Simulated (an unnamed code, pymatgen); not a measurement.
**An unknown phase: cell and symmetry from its lines**

The list is the powder pattern of one crystalline phase, taken with neutrons of λ = 2.0775 Å. Its formula is LiNb3.

The pattern is calculated, not measured: kinematic powder neutron diffraction, constant wavelength, bound coherent scattering lengths of natural elements, Lorentz factor 1/(sin² θ cos θ), nuclear scattering alone (pymatgen; isotropic B of 0.44 Å² (Nb) and 0.82 Å² (Li)). Listed are lines of intensity 0.5 or more between 5° and 120°.

2θ in degrees (relative intensity): 26.716 (38), 35.872 (11), 38.141 (20), 45.286 (29), 53.357 (100), 55.041 (47), 62.209 (17), 67.461 (15), 73.945 (26), 76.037 (15), 81.606 (27), 82.268 (11), 87.751 (5.2), 88.407 (10), 92.504 (10), 93.871 (10), 98.652 (9.4), 100.702 (44), 104.903 (87), 107.005 (18), 112.816 (8.9)

**Task.** Index the lines, give the cell and say what the absences tell of the space group.

A cell with tetragonal axes accounts for every line: 1/d² = (h² + k²)/a² + l²/c². Least squares over the listed lines gives 1/a² = 0.049468 and 1/c² = 0.087894 Å⁻².

| 2θ (°) | 1/d² obs | hkl | 1/d² calc |
| --- | --- | --- | --- |
| 26.716 | 0.04947 | 100 | 0.04947 |
| 35.872 | 0.08789 | 001 | 0.08789 |
| 38.141 | 0.09894 | 110 | 0.09894 |
| 45.286 | 0.13736 | 101 | 0.13736 |
| 53.357 | 0.18683 | 111 | 0.18683 |
| 55.041 | 0.19787 | 200 | 0.19787 |
| 62.209 | 0.24734 | 210 | 0.24734 |
| 67.461 | 0.28577 | 201 | 0.28576 |
| 73.945 | 0.33524 | 211 | 0.33523 |
| 76.037 | 0.35158 | 002 | 0.35158 |
| 81.606 | 0.39575 | 220 | 0.39574 |
| 82.268 | 0.40105 | 102 | 0.40104 |
| 87.751 | 0.44521 | 300 | 0.44521 |
| 88.407 | 0.45051 | 112 | 0.45051 |
| 92.504 | 0.48364 | 221 | 0.48364 |
| 93.871 | 0.49468 | 310 | 0.49468 |
| 98.652 | 0.53310 | 301 | 0.53310 |
| 100.702 | 0.54944 | 202 | 0.54945 |
| 104.903 | 0.58257 | 311 | 0.58257 |
| 107.005 | 0.59891 | 212 | 0.59891 |
| 112.816 | 0.64308 | 320 | 0.64308 |

Cell: a = 4.4961 Å, c = 3.3730 Å; volume 68.2 Å³.

In the true structure no condition holds for general hkl: the lattice is primitive. The space group sets no further condition on zones or rows. Absences alone leave P4, P-4, P4/m, P422, P4mm, P-42m, P-4m2 and P4/mmm; intensities must choose among them.

In the model, 1 formula unit of LiNb3 fills the cell, 17.0 Å³ a site, density 6.96 g/cm³.

The pattern was computed from this structure, LiNb₃, P4/mmm (no. 123):

| site | atom | x | y | z |
| --- | --- | --- | --- | --- |
| 1c | Nb | 1/2 | 1/2 | 0 |
| 2e | Nb | 1/2 | 0 | 1/2 |
| 1a | Li | 0 | 0 | 0 |

A made-up structure: cell and coordinates come from a PBE relaxation of a made-up starting structure.

Measured cost of the runs behind these results (LiNb3), all on 4 threads of Arm Neoverse V2, shared host:

| program | run | level | atoms | k-mesh | cutoff | wall time |
| --- | --- | --- | --- | --- | --- | --- |
| pymatgen | neutron powder pattern | – | – | – | – | 1.1 s |
| unnamed code | cell relaxation | PBE | 4 | 6×6×7 | 420 eV | 6.9 s |

[A formula made up here can match a known compound.]
